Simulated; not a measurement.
# Dielectric response of CaF2 (110) films

How well do thin fluorite CaF2 (110) films screen a perpendicular field?

Main program and level: unnamed code; plane-wave DFT, PBEsol, built-in PAW.

### 1. The structure

The cell holds 12 atoms: 4 Ca and 8 F. Its edges and angles: a = 3.861 Å, b = 5.460 Å, c = 23.791 Å, α = 90.0°, β = 90.0°, γ = 90.0°. It derives from CaF2 (fluorite CaF2). Vacuum lies along c.

Coordinates:

```cif
data_structure
_symmetry_space_group_name_H-M 'P 1'
_symmetry_Int_Tables_number 1
_cell_length_a 3.8608
_cell_length_b 5.4600
_cell_length_c 23.7912
_cell_angle_alpha 90.000
_cell_angle_beta 90.000
_cell_angle_gamma 90.000
_cell_volume 501.52
loop_
_atom_site_label
_atom_site_type_symbol
_atom_site_fract_x
_atom_site_fract_y
_atom_site_fract_z
_atom_site_occupancy
Ca1 Ca 0.50000 0.50000 0.37829 1
F2 F 0.00000 0.75000 0.37829 1
F3 F 0.00000 0.25000 0.37829 1
Ca4 Ca 0.00000 0.00000 0.45943 1
F5 F 0.50000 0.25000 0.45943 1
F6 F 0.50000 0.75000 0.45943 1
Ca7 Ca 0.50000 0.50000 0.54057 1
F8 F 0.00000 0.75000 0.54057 1
F9 F 0.00000 0.25000 0.54057 1
Ca10 Ca 0.00000 0.00000 0.62171 1
F11 F 0.50000 0.25000 0.62171 1
F12 F 0.50000 0.75000 0.62171 1
```

### 2. Relaxing the film, 12 atoms, units 4

The structure is relaxed first, because levels and dipoles at a surface follow the positions of the outer atoms.

Contents of input.yaml:

```yaml
crystal:
  lattice:
    - [3.86080303, 0.0, 0.0]
    - [0.0, 5.46, 0.0]
    - [0.0, 0.0, 23.7912045379]
  atoms:
    - { symbol: Ca, position: [0.5, 0.5, 0.3782910607] }
    - { symbol: F, position: [0.0, 0.75, 0.3782910607] }
    - { symbol: F, position: [0.0, 0.25, 0.3782910607] }
    - { symbol: Ca, position: [0.0, 0.0, 0.4594303536] }
    - { symbol: F, position: [0.5, 0.25, 0.4594303536] }
    - { symbol: F, position: [0.5, 0.75, 0.4594303536] }
    - { symbol: Ca, position: [0.5, 0.5, 0.5405696464] }
    - { symbol: F, position: [0.0, 0.75, 0.5405696464] }
    - { symbol: F, position: [0.0, 0.25, 0.5405696464] }
    - { symbol: Ca, position: [0.0, 0.0, 0.6217089393] }
    - { symbol: F, position: [0.5, 0.25, 0.6217089393] }
    - { symbol: F, position: [0.5, 0.75, 0.6217089393] }
kpoints:
  mp_grid: { grid: [8, 6, 1] }
hamiltonian:
  xc: pbesol
scf:
  occupations: { method: fixed }
  convergence: { dr2_threshold: 1.0e-09 }
efield:
  axis: 3
  dipole_correction: true
  ramp_position: 0.97
  ramp_width: 0.06
relax:
  f_tol: 0.003
  max_steps: 100
output:
  write_potential: true
  write_density: true
  volumetric_format: npy
```

The run is started by

```
$ dft run input.yaml --threads 16 --pin off --max-ram 32768MiB --backend cpu --events-out ev --progress --plain --runs-dir out
```

Numbers of over 12 decimals in the logs are rounded to 6 here.

What it wrote:

```text
Engine: dft, aarch64-unknown-linux-gnu
Pseudopotentials: kind: paw
Pseudopotential: Ca, paw, valence charge 10, recommended cutoff 420 eV (normal), Ca.paw
Pseudopotential: F, paw, valence charge 7, recommended cutoff 420 eV (normal), F.paw
Functional definition: PBEsol
  exchange = pbesol_x
  correlation = pbesol_c
Crystal: 12 atoms, lattice volume = 501.518 Å³
Basis set: ecut = 420 eV, 9829 PW (Γ), exchange–correlation on 54×80×320 points (8 copies of the dense FFT grid, shifted against one another)
Bands: 60, of which v1, the nominal top of the filled ones, is band 48 counted from 1 (47 counted from 0)
Symmetry: 4 space group operations
k-points: 20 of 48
Non-local potential: Ca, projectors of the file, l = 0: 3, l = 1: 2, l = 2: 2
Non-local potential: F, projectors of the file, l = 0: 2, l = 1: 2, l = 2: 1
PAW form: soft (Blöchl's): semilocal exchange-correlation on the pseudo side does not see the compensation charge
PAW frozen core: Ca, regenerated for the run's functional, and the local potential with it (the file was generated under x = pbe(κ = 0.804, μ = 0.219515), c = pbe(β = 0.066725))
PAW frozen core: F, regenerated for the run's functional, and the local potential with it (the file was generated under x = pbe(κ = 0.804, μ = 0.219515), c = pbe(β = 0.066725))
PAW one-centre angular grid: Ca, 110 points (default); XC on 64 Gauss nodes
PAW one-centre angular grid: F, 110 points (default); XC on 64 Gauss nodes
Initial density: superposition of atomic densities (neutral atoms: chi_scale 0, normalization atom), corrected by the library's trained network
Initial wavefunctions: pseudopotential atomic-orbital guess
Functional: x = pbesol(κ = 0.804, μ = 0.123457), c = pbesol(β = 0.046)
SCF iter   1: F=—  HF=-13601.477679 eV  |F-HF|=—  |Δ(HF+E_count)|=         —  Δρ=7.34e-3  dr2=1.71e-1  ethr=1.77e-3  p=0.000 e·Å  D=4.83e-14 V/Å  ΔV_dip=-0.00 eV  dr2_dipole=1.74e-10  V_vac-E_F(+/−)=5.90/5.90 eV  ⟨swp⟩=6.2  Hψ=4590  notcnv=0  defer=198
efield: sawtooth ramp at fractional position 0.9700 (set: `efield.ramp_position`, or a place that a band, a saddle search or an elastic batch's reference lends), width 0.0600; the density the first Hamiltonian is built on has a dipole p = 0.000 e·Å; the dipole correction subtracts the counter field D = 4.83e-14 V/Å, which shifts the + side's vacuum level by -0.00 eV against the − side's; the planar-averaged density in the ramp window peaks in size at 4.8e-7 e/Å³
preconditioner: auto → Resta (q_TF=auto, 2.071 Å⁻¹)  ε∞=1.8  [insulator: Δε(μ)=4.940 eV  Ē_g=16.910 eV  n_scr=78 (ndim 8)  ℏωp=15.6 eV  f_vac=0.653  ε∞_Penn≈1.8  vacuum switching on, ρ_ref=2.1e-2 e/Å³]
SCF iter   2: F=—  HF=-13601.435703 eV  |F-HF|=—  |Δ(HF+E_count)|=   4.20e-2  Δρ=2.47e-3  dr2=1.80e-2  ethr=1.78e-4  p=0.000 e·Å  D=2.80e-6 V/Å  ΔV_dip=-0.00 eV  dr2_dipole=1.36e-10  V_vac-E_F(+/−)=6.09/6.09 eV  ⟨swp⟩=2.1  Hψ=2301  notcnv=0  defer=199
density mixer auto → msr1: gapped (density of states about μ 0.00 of a free-electron gas's, 78 screened modes)
SCF iter   3: F=—  HF=-13601.431089 eV  |F-HF|=—  |Δ(HF+E_count)|=   4.61e-3  Δρ=5.13e-4  dr2=1.32e-3  ethr=1.87e-5  p=0.000 e·Å  D=7.50e-7 V/Å  ΔV_dip=-0.00 eV  dr2_dipole=7.51e-12  V_vac-E_F(+/−)=5.98/5.98 eV  ⟨swp⟩=3.0  Hψ=2031  notcnv=0  defer=198
SCF iter   4: F=—  HF=-13601.431288 eV  |F-HF|=—  |Δ(HF+E_count)|=   1.99e-4  Δρ=1.60e-4  dr2=7.98e-5  ethr=1.37e-6  p=-0.000 e·Å  D=-5.17e-7 V/Å  ΔV_dip=0.00 eV  dr2_dipole=9.23e-13  V_vac-E_F(+/−)=5.95/5.95 eV  ⟨swp⟩=3.0  Hψ=1975  notcnv=0  defer=200
SCF iter   5: F=—  HF=-13601.431327 eV  |F-HF|=—  |Δ(HF+E_count)|=   3.89e-5  Δρ=8.61e-5  dr2=2.11e-5  ethr=8.31e-8  p=-0.000 e·Å  D=-1.71e-7 V/Å  ΔV_dip=0.00 eV  dr2_dipole=2.53e-13  V_vac-E_F(+/−)=5.94/5.94 eV  ⟨swp⟩=2.0  Hψ=1984  notcnv=0  defer=200
SCF iter   6: F=—  HF=-13601.431326 eV  |F-HF|=—  |Δ(HF+E_count)|=   1.27e-6  Δρ=1.45e-5  dr2=6.93e-7  ethr=2.20e-8  p=-0.000 e·Å  D=-3.39e-8 V/Å  ΔV_dip=0.00 eV  dr2_dipole=9.57e-15  V_vac-E_F(+/−)=5.94/5.94 eV  ⟨swp⟩=2.1  Hψ=1979  notcnv=0  defer=200
SCF iter   7: F=—  HF=-13601.430983 eV  |F-HF|=—  |Δ(HF+E_count)|=   3.43e-4  Δρ=3.46e-6  dr2=3.47e-8  ethr=7.22e-10  p=-0.000 e·Å  D=-6.98e-8 V/Å  ΔV_dip=0.00 eV  dr2_dipole=5.44e-16  V_vac-E_F(+/−)=5.94/5.94 eV  ⟨swp⟩=2.0  Hψ=2086  notcnv=0  defer=197
SCF iter   8: F=—  HF=-13601.430983 eV  |F-HF|=—  |Δ(HF+E_count)|=   1.03e-7  Δρ=5.45e-7  dr2=1.14e-9  ethr=3.61e-11  p=-0.000 e·Å  D=-8.87e-8 V/Å  ΔV_dip=0.00 eV  dr2_dipole=4.47e-14  V_vac-E_F(+/−)=5.94/5.94 eV  ⟨swp⟩=2.0  Hψ=1788  notcnv=0  defer=197
SCF iter   9: F=-13601.430983 eV  HF=-13601.430983 eV  |F-HF|=0.00e0  |Δ(HF+E_count)|=   2.63e-9  Δρ=1.30e-7  dr2=6.20e-11  ethr=1.04e-12  p=0.000 e·Å  D=2.73e-8 V/Å  ΔV_dip=-0.00 eV  dr2_dipole=1.98e-15  V_vac-E_F(+/−)=5.94/5.94 eV  ⟨swp⟩=7.0  Hψ=6473  notcnv=0
SCF 1 converged in 9 iterations: F = -13601.430983 eV  dr2 = 6.20e-11
  greatest PAW one-centre occupation: 0.996 electrons in one spin orbital (limit 2), on the Ca atom at site 6 (counted from 0), in its partial waves of l = 0
relax step   1: F+E_penalty+E_count = -13601.43098302 eV  Δ(F+E_penalty+E_count) = +0.000e0 eV  max|allowed force component| = 1.429e0 eV/Å  Δτ_max = 0.0000 Å  (9 SCF iters, accepted)
Initial density: handed on by an earlier stage of this run
Initial wavefunctions: those handed on with the density
iter 1 solved again at ethr=2.93e-4 eV; its pass at ethr=3.10e-3 eV (dr2=2.81e-1 eV) is discarded
SCF iter   1: F=—  HF=-13601.875738 eV  |F-HF|=—  |Δ(HF+E_count)|=         —  Δρ=5.24e-3  dr2=2.84e-1  ethr=2.93e-4  p=0.000 e·Å  D=2.73e-8 V/Å  ΔV_dip=-0.00 eV  dr2_dipole=5.12e-13  V_vac-E_F(+/−)=6.05/6.05 eV  ⟨swp⟩=1.6  Hψ=5404  notcnv=0  defer=185
efield: sawtooth ramp at fractional position 0.9700 (set: `efield.ramp_position`, or a place that a band, a saddle search or an elastic batch's reference lends), width 0.0600; the density the first Hamiltonian is built on has a dipole p = 0.000 e·Å; the dipole correction subtracts the counter field D = 2.73e-8 V/Å, which shifts the + side's vacuum level by -0.00 eV against the − side's; the planar-averaged density in the ramp window peaks in size at 1.7e-6 e/Å³
preconditioner: auto → Resta (q_TF=auto, 2.071 Å⁻¹)  ε∞=1.8  [insulator: Δε(μ)=5.822 eV  Ē_g=17.173 eV  n_scr=78 (ndim 8)  ℏωp=15.6 eV  f_vac=0.659  ε∞_Penn≈1.8  vacuum switching on, ρ_ref=2.1e-2 e/Å³]
[...]
SCF 3 converged in 9 iterations: F = -13601.863507 eV  dr2 = 1.71e-10
relax step   3: F+E_penalty+E_count = -13601.86350656 eV  Δ(F+E_penalty+E_count) = -5.527e-2 eV  max|allowed force component| = 2.153e-1 eV/Å  Δτ_max = 0.0585 Å  (9 SCF iters, accepted)
[...]
relax step   4: F+E_penalty+E_count = -13601.87539986 eV  Δ(F+E_penalty+E_count) = -1.189e-2 eV  max|allowed force component| = 4.010e-2 eV/Å  Δτ_max = 0.0199 Å  (8 SCF iters, accepted)
[...]
relax step   5: F+E_penalty+E_count = -13601.86058371 eV  Δ(F+E_penalty+E_count) = +1.482e-2 eV  max|allowed force component| = 2.368e-1 eV/Å  Δτ_max = 0.0572 Å  (9 SCF iters, rejected (line search))
[...]
relax step   6: F+E_penalty+E_count = -13601.87606023 eV  Δ(F+E_penalty+E_count) = -6.604e-4 eV  max|allowed force component| = 3.570e-3 eV/Å  Δτ_max = 0.0100 Å  (8 SCF iters, accepted)
SCF iter   1: F=—  HF=-13601.876062 eV  |F-HF|=—  |Δ(HF+E_count)|=         —  Δρ=8.85e-6  dr2=1.58e-6  ethr=2.12e-9  p=-0.000 e·Å  D=-8.44e-8 V/Å  ΔV_dip=0.00 eV  dr2_dipole=3.97e-14  V_vac-E_F(+/−)=6.86/6.86 eV  ⟨swp⟩=3.0  Hψ=2826  notcnv=0  defer=186
efield: sawtooth ramp at fractional position 0.9700 (set: `efield.ramp_position`, or a place that a band, a saddle search or an elastic batch's reference lends), width 0.0600; the density the first Hamiltonian is built on has a dipole p = -0.000 e·Å; the dipole correction subtracts the counter field D = -8.44e-8 V/Å, which shifts the + side's vacuum level by +0.00 eV against the − side's; the planar-averaged density in the ramp window peaks in size at 5.2e-8 e/Å³
preconditioner: auto → Resta (q_TF=auto, 2.071 Å⁻¹)  ε∞=1.8  [insulator: Δε(μ)=5.887 eV  Ē_g=17.349 eV  n_scr=78 (ndim 8)  ℏωp=15.6 eV  f_vac=0.661  ε∞_Penn≈1.8  vacuum switching on, ρ_ref=2.2e-2 e/Å³]
SCF iter   2: F=—  HF=-13601.876061 eV  |F-HF|=—  |Δ(HF+E_count)|=   4.87e-7  Δρ=5.12e-6  dr2=2.09e-7  ethr=1.65e-9  p=-0.000 e·Å  D=-3.07e-8 V/Å  ΔV_dip=0.00 eV  dr2_dipole=1.35e-15  V_vac-E_F(+/−)=6.86/6.86 eV  ⟨swp⟩=2.0  Hψ=1819  notcnv=0  defer=186  κ⁻¹=1.0e0(r=1)
density mixer auto → broyden: gapped, where msr1 would fit the directions that read negative (density of states about μ 0.00 of a free-electron gas's, 78 screened modes)
SCF iter   3: F=—  HF=-13601.876061 eV  |F-HF|=—  |Δ(HF+E_count)|=   4.55e-8  Δρ=2.15e-6  dr2=2.15e-8  ethr=2.17e-10  p=-0.000 e·Å  D=-1.56e-8 V/Å  ΔV_dip=0.00 eV  dr2_dipole=1.01e-17  V_vac-E_F(+/−)=6.86/6.86 eV  ⟨swp⟩=2.0  Hψ=1550  notcnv=0  defer=186  κ⁻¹=9.2e-2(r=2)
SCF iter   4: F=—  HF=-13601.876061 eV  |F-HF|=—  |Δ(HF+E_count)|=  8.00e-11  Δρ=1.04e-6  dr2=3.94e-9  ethr=2.24e-11  p=-0.000 e·Å  D=-1.34e-8 V/Å  ΔV_dip=0.00 eV  dr2_dipole=1.04e-13  V_vac-E_F(+/−)=6.86/6.86 eV  ⟨swp⟩=2.0  Hψ=1573  notcnv=0  defer=186  κ⁻¹=8.2e-3(r=3)
SCF iter   5: F=-13601.876061 eV  HF=-13601.876061 eV  |F-HF|=6.18e-11  |Δ(HF+E_count)|=   1.63e-9  Δρ=2.62e-7  dr2=1.92e-10  ethr=1.04e-12  p=0.000 e·Å  D=9.74e-8 V/Å  ΔV_dip=-0.00 eV  dr2_dipole=3.44e-17  V_vac-E_F(+/−)=6.86/6.86 eV  ⟨swp⟩=7.5  Hψ=6597  notcnv=0
SCF 7 converged in 5 iterations: F = -13601.876061 eV  dr2 = 1.92e-10
relax step   7: F+E_penalty+E_count = -13601.87606142 eV  Δ(F+E_penalty+E_count) = -1.194e-6 eV  max|allowed force component| = 1.056e-3 eV/Å  Δτ_max = 0.0003 Å  (5 SCF iters, accepted)
NSCF: frozen V_eff on 20 k-points
the band table was solved once a step of the walk had ended and its energy, with any forces and stress, was formed, with the checks that follow a solve (7663 applications of the Hamiltonian). They found nothing against the state; the energy, forces and stress were not computed again (output.eigenvalues in the input reference)
WARN: The output density's exchange-correlation potential varies sharply where the density is thin. Do not read a vacuum level from v_tot or v_xc, or from such a field of the output density. On a cell that repeats whose density bears no net charge and no dipole along the vacuum's axis use v_es (v_loc + v_h of the components); under efield.dipole_correction with no amplitude use v_es + v_field, which holds any externa [...]
SCF converged after 5 iterations
Stability not checked: this state was not tested for a lower state beside it, because the mixer in use, unlike msr1, does not test its closes by its own steps (another_mixer; see scf.mixing.algorithm and scf.lower_state_search)
Free energy (F): -13601.876061 eV
Harris-Foulkes:  -13601.876061 eV  (|F-HF|=6.18e-11)
Internal energy: -13601.876061 eV  (E = F + TS)
E sigma→0 (E₀):  -13601.876061 eV
Fermi energy:    -3.445321 eV
Dipole field:    D = 0.000000 V/Å  (p = 0.000000 e·Å, saw-weighted, corrected)
Work function:   Φ+ = 6.8587 eV   Φ− = 6.8587 eV
Levels:          The Fermi level and band energies are counted from a zero that moves with the ramp; work functions are not
--- Per-component energies (eV) ---
  E_band       = -1432.203382
  E_kinetic    = 2766.972091
  E_local      = -82407.649411  (includes V_loc(G=0)·N_el)
  E_nonlocal   = 847.493707
  E_hartree    = 39823.166737
  E_xc         = -1177.623379
  E_vxc        = -1499.425125  (∫ρ·V_xc dr)
  E_paw        = -4896.511599  (= ΣΔE_a)
  E_vpaw       = -785.944256  (= ΣTr[D̂ρ^β])
  E_aug_tail   = 0.016229  (compensation charges beyond the density's cutoff)
  E_efield     = 0.000000  (sawtooth field / dipole correction)
  E_vefield    = -0.000000  (∫n·V_field dr)
  E_ewald      = 31441.444846
  E_core_change = 0.814718  (= ΣΔE_core)
  E_smearing   = -0.000000  (= −TS)
  E_closure    = 0.000000  (closes the sum)
  Σ components = -13601.876061   (vs F -13601.876061, Δ=0.00e0)
--- Forces (eV/Å), atoms counted from 1 ---
  atom   1  Ca     0.00000000     0.00000000     0.00105448
  atom   2  F      0.00000000     0.00003935    -0.00027528
  atom   3  F      0.00000000    -0.00003935    -0.00027528
  atom   4  Ca     0.00000000     0.00000000     0.00061566
  atom   5  F      0.00000000     0.00022004    -0.00048557
  atom   6  F      0.00000000    -0.00022004    -0.00048557
  atom   7  Ca     0.00000000     0.00000000    -0.00061836
  atom   8  F      0.00000000     0.00021973     0.00048759
  atom   9  F      0.00000000    -0.00021973     0.00048759
  atom  10  Ca     0.00000000     0.00000000    -0.00105618
  atom  11  F      0.00000000     0.00003928     0.00027561
  atom  12  F      0.00000000    -0.00003928     0.00027561
  max |Σ_I F_I| component: 2.86e-7 eV/Å
--- Band table (eV; the first three rows and the last of 20) ---
  k-point 0: bands = [... 44 lower, -4.1707, -4.1461, -3.4565, -3.4453, 2.4421, 2.6198, 3.5108, 4.1161, ... 8 higher]
  k-point 1: bands = [... 44 lower, -4.1849, -4.1600, -3.5985, -3.5884, 2.6019, 2.7465, 3.6619, 4.2302, ... 8 higher]
  k-point 2: bands = [... 44 lower, -4.1956, -4.1664, -3.9353, -3.9295, 3.0231, 3.0977, 4.0971, 4.3266, ... 8 higher]
  k-point 19: bands = [... 44 lower, -4.1398, -4.1398, -4.0740, -4.0740, 4.4483, 4.4483, 4.6306, 4.6306, ... 8 higher]
--- Relaxed structure (7 steps of the walk, 6 accepted, 0 SCFs on fresh bases) ---
  F+E_penalty+E_count = -13601.87606142 eV   max|allowed force component| = 1.056e-3 eV/Å
  atoms:
    - { symbol: Ca, position: [0.5, 0.500000, 0.388052] }
    - { symbol: F, position: [0, 0.735609, 0.379610] }
    - { symbol: F, position: [0, 0.264391, 0.379610] }
    - { symbol: Ca, position: [0, 0, 0.454729] }
    - { symbol: F, position: [0.5, 0.247420, 0.461436] }
    - { symbol: F, position: [0.5, 0.752580, 0.461436] }
    - { symbol: Ca, position: [0.5, 0.500000, 0.545271] }
    - { symbol: F, position: [0, 0.747420, 0.538564] }
    - { symbol: F, position: [0, 0.252580, 0.538564] }
    - { symbol: Ca, position: [0, 0, 0.611948] }
    - { symbol: F, position: [0.5, 0.235609, 0.620390] }
    - { symbol: F, position: [0.5, 0.764391, 0.620390] }
```

The job ended after 25 s (16 threads of Arm Neoverse V1, shared host; peak memory 2.5 GiB).

The steps of the relaxation:

```
step  energy less that of the first step (eV)  largest force component (eV/Å)
   1                                   0.0000                          1.4286
   2                                  -0.3772                          0.3993
   3                                  -0.4325                          0.2153
   4                                  -0.4444                          0.0401
   5                                  -0.4296                          0.2368
   6                                  -0.4451                          0.0036
   7                                  -0.4451                          0.0011
```

Relaxation step 5 was tried and not accepted.

The run keeps the 4 symmetry operations that it works with, so distortions that break them were not tested.

The atoms that moved most (Å):

| atom | dx | dy | dz | length |
| --- | --- | --- | --- | --- |
| Ca1 | 0.000 | 0.000 | 0.232 | 0.232 |
| Ca10 | 0.000 | 0.000 | -0.232 | 0.232 |
| Ca7 | 0.000 | 0.000 | 0.112 | 0.112 |
| Ca4 | 0.000 | 0.000 | -0.112 | 0.112 |
| F2 | 0.000 | -0.079 | 0.031 | 0.085 |
| F3 | 0.000 | 0.079 | 0.031 | 0.085 |
| F12 | 0.000 | 0.079 | -0.031 | 0.085 |
| F11 | 0.000 | -0.079 | -0.031 | 0.085 |

This step gave:

| Property | Result |
| --- | --- |
| gap on the k-mesh | 5.887 eV |
| dipole along the normal | 2.84e-7 e·Å |
| ionisation energy, upper face | 6.859 eV |
| electron affinity, upper face | 0.9713 eV |

Running mean over 1.93 Å of the planar mean; the ramp of the sawtooth is left out. Table of electron's electrostatic potential energy less the highest filled level by z:

```
z (Å)  electron's electrostatic potential energy less the highest filled level (eV)
  3.0                                                                          6.86
  3.5                                                                          6.86
  4.0                                                                          6.86
  4.5                                                                          6.86
  5.0                                                                          6.86
  5.5                                                                          6.86
  6.0                                                                          6.86
  6.5                                                                          6.84
  7.0                                                                          6.79
  7.5                                                                          6.40
  8.0                                                                          4.40
  8.5                                                                          1.48
  9.0                                                                        -0.122
  9.5                                                                         -1.11
 10.0                                                                         -1.72
 10.5                                                                         -1.38
 11.0                                                                        -0.669
 11.5                                                                        -0.193
 12.0                                                                       -0.0762
 12.5                                                                        -0.338
 13.0                                                                        -0.957
 13.5                                                                         -1.63
 14.0                                                                         -1.57
 14.5                                                                        -0.713
 15.0                                                                         0.378
 15.5                                                                          2.63
 16.0                                                                          5.48
 16.5                                                                          6.66
 17.0                                                                          6.82
 17.5                                                                          6.85
 18.0                                                                          6.86
 18.5                                                                          6.86
 19.0                                                                          6.86
 19.5                                                                          6.86
 20.0                                                                          6.86
 20.5                                                                          6.86
```

The relaxation took 7 steps and lowered the energy by 0.45 eV; the largest force on the free atoms ends at 0.0011 eV/Å.

The gap is 5.89 eV, with the valence edge 6.86 eV and the conduction edge 0.97 eV under the upper vacuum level.

(Part 1 of 7 ends here.)

[Logs are printed without paths, hosts, clocks, repeated set-up lines and the standing remarks that a program may print on its own settings, such as how far it seeks lower states.]

[Hosts, paths, dates, database ids (printed as entryN), source tags and the programs' standing remarks are cut or masked in the printed files.]

[Maps of the electrostatic potential energy from the program leave out the sawtooth potential of an applied field or a dipole correction, so their vacuum need not be flat; planar profiles and work functions include it.]
